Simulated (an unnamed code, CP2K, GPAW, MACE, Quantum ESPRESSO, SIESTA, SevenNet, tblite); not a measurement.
# Running random packing of Al85Si15 (at. %) (104 atoms) with GPAW

Wanted: GPAW inputs and outputs for random packing of Al85Si15 (at. %) (104 atoms), checked against a plane-wave reference.

Method: the method is named at each step, in GPAW 26.7.0.

## 1. The starting structure

The cell holds 104 atoms: 88 Al and 16 Si. Its edges and angles: a = 12.404 Å, b = 12.404 Å, c = 12.404 Å, α = 90.0°, β = 90.0°, γ = 90.0°. 104 atoms (88 Al, 16 Si) packed at random in a cube at 2.46 g/cm³ and pushed apart as soft spheres; a start for melting by ab initio MD, not an equilibrated structure. Then every atom was moved at random, 0.03 Å r.m.s. a Cartesian component.

The yardstick, on the same geometry:

| Quantity | Value |
| --- | --- |
| method | Kohn-Sham DFT, PBE, PAW, plane waves (unnamed code); cutoff 420 eV, Γ point, fermi-dirac smearing of 0.05 eV; PAW set soft_2 |
| r.m.s. force component | 1.426 eV/Å |
| longest force | 4.778 eV/Å |
| pressure | 14.21 GPa |
| SCF cycles | 9 |
| time | 18 s on 4 threads of Arm Neoverse V1, shared host |
| CPU time | 71 s |

## 2. PBE, LCAO dzp, h 0.2 Å, other mixer settings

Method: Kohn-Sham DFT, PBE, PAW, atomic orbitals (dzp).

The input, run.py:

```python
import numpy as np
from ase.io import read
from gpaw import GPAW, FermiDirac, Mixer
from ase.parallel import parprint as print

atoms = read("structure.xyz")
atoms.calc = GPAW(
    mode="lcao",
    basis="dzp",
    h=0.2,
    xc="PBE",
    kpts={"size": (1, 1, 1), "gamma": True},
    occupations=FermiDirac(0.05),
    mixer=Mixer(0.03, 7, 100),
    maxiter=200,
    symmetry={"point_group": False},
    txt="gpaw.txt",
)
energy = atoms.get_potential_energy(force_consistent=True)
forces = atoms.get_forces()
print(f"energy {energy:.6f} eV")
print("forces (eV/A)")
for i, (a, f) in enumerate(zip(atoms, forces)):
    print(f"{i:4d} {a.symbol:2s} {f[0]:10.5f} {f[1]:10.5f} {f[2]:10.5f}")
print(f"Fermi level {atoms.calc.get_fermi_level():.4f} eV")
for k in range(len(atoms.calc.get_ibz_k_points())):
    for s in range(atoms.calc.get_number_of_spins()):
        e = atoms.calc.get_eigenvalues(kpt=k, spin=s)
        n = np.searchsorted(e, atoms.calc.get_fermi_level())
        print(f"k {k} spin {s} levels about the Fermi level:", np.round(e[max(n - 6, 0):n], 4).tolist(), "|", np.round(e[n:n + 6], 4).tolist())
```

The input, structure.xyz:

```xyz
104
Lattice="12.40380 0.00000 0.00000 0.00000 12.40380 0.00000 0.00000 0.00000 12.40380" Properties=species:S:1:pos:R:3 pbc="T T T"
Al 10.62634 1.20205 11.87664
Al 8.88497 8.41275 0.38973
Al 3.15044 4.18442 10.18885
Al 8.77110 2.56597 10.49796
Al 1.67327 4.81751 1.17191
Al 0.52555 0.04490 4.66867
Al 1.23381 9.14607 12.21018
Al 7.36401 9.22743 3.69857
Al 0.47804 4.64435 9.73326
Al 2.58545 6.58729 2.34990
Al 4.36130 5.02515 2.09500
Al 10.65474 3.81008 4.44056
Al 7.05789 0.80885 10.40877
Al 10.06420 8.85346 8.19395
Al 6.37642 10.41001 7.92330
Al 4.48645 10.83881 10.21304
Al 2.75997 10.85680 5.25164
Al 5.40694 2.93251 8.78350
Al 1.19759 3.54463 11.67632
Al 0.03721 4.40012 2.79086
Al 5.36675 2.29917 11.12087
Al 11.40988 3.28527 0.16075
Al 10.38210 9.11605 2.55642
Al 0.97668 7.09708 4.62476
Al 8.12796 4.25115 4.21605
Al 11.02785 12.05240 2.14003
Al 6.43856 7.18775 4.66110
Al 2.78403 0.23083 3.81330
Al 8.97092 0.07926 0.87931
Al 6.75982 3.79866 0.56623
Al 1.73107 2.69671 9.07028
Al 10.86250 7.44042 4.12377
Al 3.23764 9.12833 0.99466
Al 4.50320 3.21482 0.74708
Al 2.77324 12.07076 1.25564
Al 8.45108 5.38474 0.39519
Al 9.41572 3.63816 2.28490
Al 10.91001 11.99906 9.32294
Al 0.03771 8.72533 7.96361
Al 6.84070 9.20660 10.50515
Al 5.56745 5.07315 4.20452
Al 7.76441 6.17970 9.95194
Al 2.85473 7.88621 5.81006
Al 0.32783 0.92235 8.40680
Al 11.71018 5.70724 12.06170
Al 8.47849 3.27200 6.65588
Al 7.33846 10.97922 11.96595
Al 1.44901 9.78895 9.91560
Al 10.20771 5.35001 10.22396
Al 6.72422 7.13603 11.77902
Al 12.39995 11.39587 11.26836
Al 10.46459 1.86007 6.30473
Al 4.83401 8.39464 2.64573
Al 0.33627 10.71130 1.28975
Al 5.18007 0.04279 7.37952
Al 4.53272 1.86379 6.11458
[... 44 atom lines left out ...]
Si 0.06326 7.27322 1.87595
Si 4.90608 0.17030 4.59052
Si 2.50755 6.10602 11.96471
Si 11.25657 2.81938 10.39538
```

Launch:

```sh
> OMP_NUM_THREADS=1 mpirun -np 2 gpaw python run.py > output.txt
```

The log of the run:

```text
energy -331.434918 eV
forces (eV/A)
   0 Al    0.15435   -3.25065   -0.19097
   1 Al   -1.03186   -1.63825    0.02069
   2 Al    2.49960    1.64724    0.43213
   3 Al   -0.32684    1.39863    0.11892
   4 Al   -0.11664   -2.18916    1.22885
   5 Al   -2.02011   -3.65047   -2.17150
   6 Al    0.46694   -0.73994    0.30573
   7 Al    1.69506   -0.42287    1.47009
   8 Al   -1.21027    2.40357   -1.74329
   9 Al   -0.58242    3.39705    1.99818
  10 Al    0.66678   -1.17535    3.15676
  11 Al   -1.76148    0.51014    2.28718
  12 Al    0.08395   -1.44424   -3.17546
  13 Al   -0.39554    2.03944   -0.08163
  14 Al   -1.48935   -0.18613   -1.37598
  15 Al   -0.30244    0.16863    0.03361
  16 Al   -1.86841   -1.29808    2.03897
  17 Al   -0.32168   -1.31600   -0.66791
  18 Al    1.62340   -2.71303   -0.12534
  19 Al   -1.49096    2.68109   -2.41494
  20 Al   -1.44455   -0.27204    0.52342
  21 Al   -0.87202    1.58381    4.68710
  22 Al    0.57580    0.58368   -3.00379
  23 Al   -1.15468   -2.47650   -0.62648
[...]
96 Si    0.57593   -1.15196    0.70309
  97 Si   -0.42269   -1.77513   -0.96313
  98 Si    0.91516    1.25111   -0.51665
  99 Si   -1.87451   -2.23630   -1.05267
 100 Si   -0.32674    0.17470    0.08804
 101 Si    2.83362    0.74936   -0.74987
 102 Si   -1.04275    1.50140   -3.19886
 103 Si    1.05593   -0.95235   -3.27092
Fermi level 5.9026 eV
k 0 spin 0 levels about the Fermi level: [5.7455, 5.7871, 5.8143, 5.8357, 5.8953, 5.8997] | [5.953, 5.995, 6.0735, 6.1282, 6.1521, 6.2436]
```

gpaw.txt:

```text
Input parameters:
  mode=LCAO(),
  basis={'default': 'dzp'},
  h=0.2,
  kpts=MonkhorstPack(size=(1, 1, 1), gamma=True),
  maxiter=200,
  mixer=Pulay(name='pulay', nmaxold=7, beta=0.03, weight=100, sigma=0.015, g_ss=None),
  occupations=Occupations(name='fermi-dirac', width=0.05, fixmagmom=False),
  symmetry=Symmetry(point_group=False),
  xc=XC(name='PBE')
Unit cell  # Å
| periodic |         x |         y |         z |   lengths |    angles |
|----------|-----------|-----------|-----------|-----------|-----------|
|      yes | 12.403800 |  0.000000 |  0.000000 | 12.403800 | 90.000000 |
|      yes |  0.000000 | 12.403800 |  0.000000 | 12.403800 | 90.000000 |
|      yes |  0.000000 |  0.000000 | 12.403800 | 12.403800 | 90.000000 |
Number of symmetries: 1
Symmetry operations  # r_c * U_cc + t_c -> r_c
|   | kind |            matrix            |
|---|------|------------------------------|
| 0 |  E   |  1, 0, 0,  0, 1, 0,  0, 0, 1 |
BZ-sampling:
  Number of BZ points: 1
[... lines left out ...]
      Number of RI-basis functions 0
Reference energy: -707282.755314  # eV
eigensolver:
density mixing:
  Pulay-Mixer
  Linear mixing parameters: 0.03
occupation numbers:
  Fermi-Dirac:
    width: 0.0500  # eV
FastPoissonSolver using
    Stencil: 6*3+1=19 point O(h^6) finite-difference Laplacian
xc functional:
  name: PBE with 2 nearest neighbor stencil
interpolation: tri-quintic # 5. degree polynomial
convergence criteria:
- Maximum [total energy] change in last 3 cyles: 0.0005 eV / valence electron
- Maximum integral of absolute [dens]ity change: 0.0001 electrons / valence electron
- Maximum integral of absolute [eigenst]ate change: 4e-08 eV^2 / valence electron
maximum number of iterations: 200
SCF iterations
|iter     |      energy | eigst |  dens |
|---------|-------------|-------|-------|
|iter:   1| -337.381693 |      c|       |
|iter:   2| -335.772595 |      c| -0.89 |
|iter:   3| -333.430720 |      c| -0.91 |
|iter:   4| -331.630381 |      c| -0.98 |
|iter:   5| -331.314863 |      c| -1.12 |
|iter:   6| -331.256413 |      c| -1.24 |
|iter:   7| -331.237099c|      c| -1.35 |
|iter:   8| -331.253381c|      c| -1.54 |
|iter:   9| -331.252162c|      c| -1.78 |
[...]
|iter:  22| -331.227098c|      c| -3.80 |
|iter:  23| -331.227104c|      c| -3.94 |
|iter:  24| -331.227105c|      c| -4.19c|
Converged in 24 steps
Energy contributions relative to reference atoms: (reference = -707282.755314)
Energy contributions:
  Kinetic:        1153.129459
  Coulomb:        -838.847639
  Zero:             -1.231024
  External:          0.000000
  Xc:             -644.070088
  Entropy:          -0.415625
  Spinorbit:         0.000000
  ----------------------------
  Free energy:    -331.434918
  Extrapolated:   -331.227105
dipole moment: (-77.722982, -66.411729, -43.354284)  # |e|*Ang
Fermi level: 5.903
Eigenvalues  # (at kpt = [0.000, 0.000, 0.000])
| band index |      eig [eV] | occ [0-2] |
|------------|---------------|-----------|
|          0 |        -6.516 |     2.000 |
|        ... |               |           |
|        157 |         5.655 |     1.986 |
|        158 |         5.668 |     1.982 |
[...]
|        172 |         6.316 |     0.001 |
|        ... |               |           |
|        200 |         7.580 |     0.000 |
Gap: 0.053 eV
Transition (v -> c):
  (s=0, k=0, n=164, [0.00, 0.00, 0.00]) -> (s=0, k=0, n=165, [0.00, 0.00, 0.00])
No difference between direct/indirect transitions
```

Banners, paths, timers and routine set-up lines are dropped from the logs unmarked, and long logs keep their key lines alone; longer cuts are marked.

Compared with the plane-wave run:

| Property | Result |
| --- | --- |
| r.m.s. force component | 1.495 eV/Å |
| r.m.s. difference of force components | 75.48 meV/Å |
| longest difference of force vectors | 246.4 meV/Å |
| force difference over r.m.s. force | 5.293 % |
| slope of forces against the reference's | 1.049 |
| correlation of force components | 0.9998 |

Length of the force difference by element (eV/Å):

```
element  atoms  mean  most
     Al     88  0.11  0.25
     Si     16  0.16  0.23
```

The surroundings of Al70, picked at random, nearest first, numbered as they follow in the input and with coordinates relative to it.

```
atom      x      y      z  distance (Å)     Fx     Fy  Fz (eV/Å)
Al70   0.00   0.00   0.00          0.00   2.00  -0.12      -0.17
Al65  -1.34  -0.70  -1.74          2.31  -1.64  -1.54      -1.64
Al42  -1.63  -0.36   1.74          2.41   0.37  -0.40      -1.25
Al14   0.67   2.32  -0.02          2.41  -0.40   2.04      -0.08
Al49   0.81  -1.19   2.01          2.47  -0.59   0.77       2.29
Al77  -1.91   1.93   0.14          2.72   0.98  -2.58       0.58
Al84   0.96  -2.67   0.25          2.85  -1.55  -0.55      -2.20
Al68  -1.33   1.73  -2.15          3.06   1.56   1.75      -0.50
Al83   2.90  -0.48  -1.38          3.25  -0.36   0.63       0.72
```

Atoms are counted from 1 here, from 0 in the log.

Forces lie 5.3 % from the reference's.

## 3. PBE, LCAO dzp, h 0.22 Å

Method: Kohn-Sham DFT, PBE, PAW, atomic orbitals (dzp).

Edit run.py of step 2 so:

```diff
@@ -2,4 +2,3 @@
 from ase.io import read
-from gpaw import GPAW, FermiDirac, Mixer
-from ase.parallel import parprint as print
+from gpaw import GPAW, FermiDirac
 
@@ -9,3 +8,3 @@
     basis="dzp",
-    h=0.2,
+    h=0.22,
     xc="PBE",
@@ -13,3 +12,2 @@
     occupations=FermiDirac(0.05),
-    mixer=Mixer(0.03, 7, 100),
     maxiter=200,
```

structure.xyz is that of step 2.

Launch:

```sh
> OMP_NUM_THREADS=1 python run.py > output.txt
```

The log of the run:

```text
energy -331.303258 eV
forces (eV/A)
   0 Al    0.15612   -3.25168   -0.18822
   1 Al   -1.02914   -1.64306    0.01732
   2 Al    2.50820    1.64805    0.43491
   3 Al   -0.32675    1.40034    0.12194
   4 Al   -0.11739   -2.19102    1.23531
   5 Al   -2.02254   -3.64568   -2.17226
   6 Al    0.46539   -0.74036    0.30631
   7 Al    1.69932   -0.42613    1.46815
   8 Al   -1.21100    2.40171   -1.74579
   9 Al   -0.58537    3.39795    1.99722
  10 Al    0.66605   -1.18175    3.15645
  11 Al   -1.75878    0.51762    2.28898
  12 Al    0.08022   -1.44807   -3.17590
  13 Al   -0.39400    2.03882   -0.07727
  14 Al   -1.48913   -0.18866   -1.38006
  15 Al   -0.29900    0.16450    0.03396
  16 Al   -1.87101   -1.29530    2.04072
  17 Al   -0.32114   -1.31552   -0.66988
  18 Al    1.62571   -2.71049   -0.12142
  19 Al   -1.48831    2.67987   -2.41643
  20 Al   -1.44260   -0.27334    0.52572
  21 Al   -0.87295    1.58669    4.68847
  22 Al    0.57417    0.59185   -3.00637
  23 Al   -1.15215   -2.47669   -0.63345
[...]
96 Si    0.58116   -1.15757    0.70764
  97 Si   -0.42466   -1.77551   -0.95753
  98 Si    0.91766    1.25428   -0.52147
  99 Si   -1.87877   -2.23991   -1.05271
 100 Si   -0.32763    0.17659    0.08702
 101 Si    2.83076    0.74777   -0.75280
 102 Si   -1.04393    1.50155   -3.19874
 103 Si    1.05158   -0.95002   -3.27427
Fermi level 5.9027 eV
k 0 spin 0 levels about the Fermi level: [5.7453, 5.7871, 5.8143, 5.8357, 5.8953, 5.8997] | [5.9529, 5.9949, 6.0736, 6.1283, 6.152, 6.2435]
```

gpaw.txt:

```text
Input parameters:
  mode=LCAO(),
  basis={'default': 'dzp'},
  h=0.22,
  kpts=MonkhorstPack(size=(1, 1, 1), gamma=True),
  maxiter=200,
  occupations=Occupations(name='fermi-dirac', width=0.05, fixmagmom=False),
  symmetry=Symmetry(point_group=False),
  xc=XC(name='PBE')
Unit cell  # Å
| periodic |         x |         y |         z |   lengths |    angles |
[... lines left out ...]
  Fermi-Dirac:
[... lines left out ...]
convergence criteria:
- Maximum [total energy] change in last 3 cyles: 0.0005 eV / valence electron
[... lines left out ...]
Converged in 20 steps
[... lines left out ...]
  Free energy:    -331.303258
  Extrapolated:   -331.095466
dipole moment: (-77.762737, -66.415567, -43.382241)  # |e|*Ang
Fermi level: 5.903
Eigenvalues  # (at kpt = [0.000, 0.000, 0.000])
| band index |      eig [eV] | occ [0-2] |
|------------|---------------|-----------|
|          0 |        -6.516 |     2.000 |
|        ... |               |           |
|        157 |         5.655 |     1.986 |
|        158 |         5.668 |     1.982 |
[...]
|        172 |         6.316 |     0.001 |
|        ... |               |           |
|        200 |         7.580 |     0.000 |
Gap: 0.053 eV
Transition (v -> c):
  (s=0, k=0, n=164, [0.00, 0.00, 0.00]) -> (s=0, k=0, n=165, [0.00, 0.00, 0.00])
No difference between direct/indirect transitions
```

Against the reference:

```yaml
r_m_s_force_component: 1.496 eV/Å
r_m_s_difference_of_force_components: 76.1 meV/Å
longest_difference_of_force_vectors: 247.9 meV/Å
force_difference_over_r_m_s_force: 5.337 %
slope_of_forces_against_the_reference_s: 1.049
correlation_of_force_components: 0.9998
```

This is a coarse setting, run to see what it loses.

Against the first run (5.3 %), the force difference from the reference is 5.3 %.

[end of part 1 of 2]

[Also dropped from logs without a mark: logging warnings of Python, and SIESTA's first energy breakdown and zero terms.]

[Logs are printed without paths, hosts, clocks, repeated set-up lines and the standing remarks that a program may print on its own settings, such as how far it seeks lower states.]

[Hosts, paths, dates, database ids (printed as entryN), source tags and the programs' standing remarks are cut or masked in the printed files.]

[This study's Quantum ESPRESSO runs used version 7.5.]
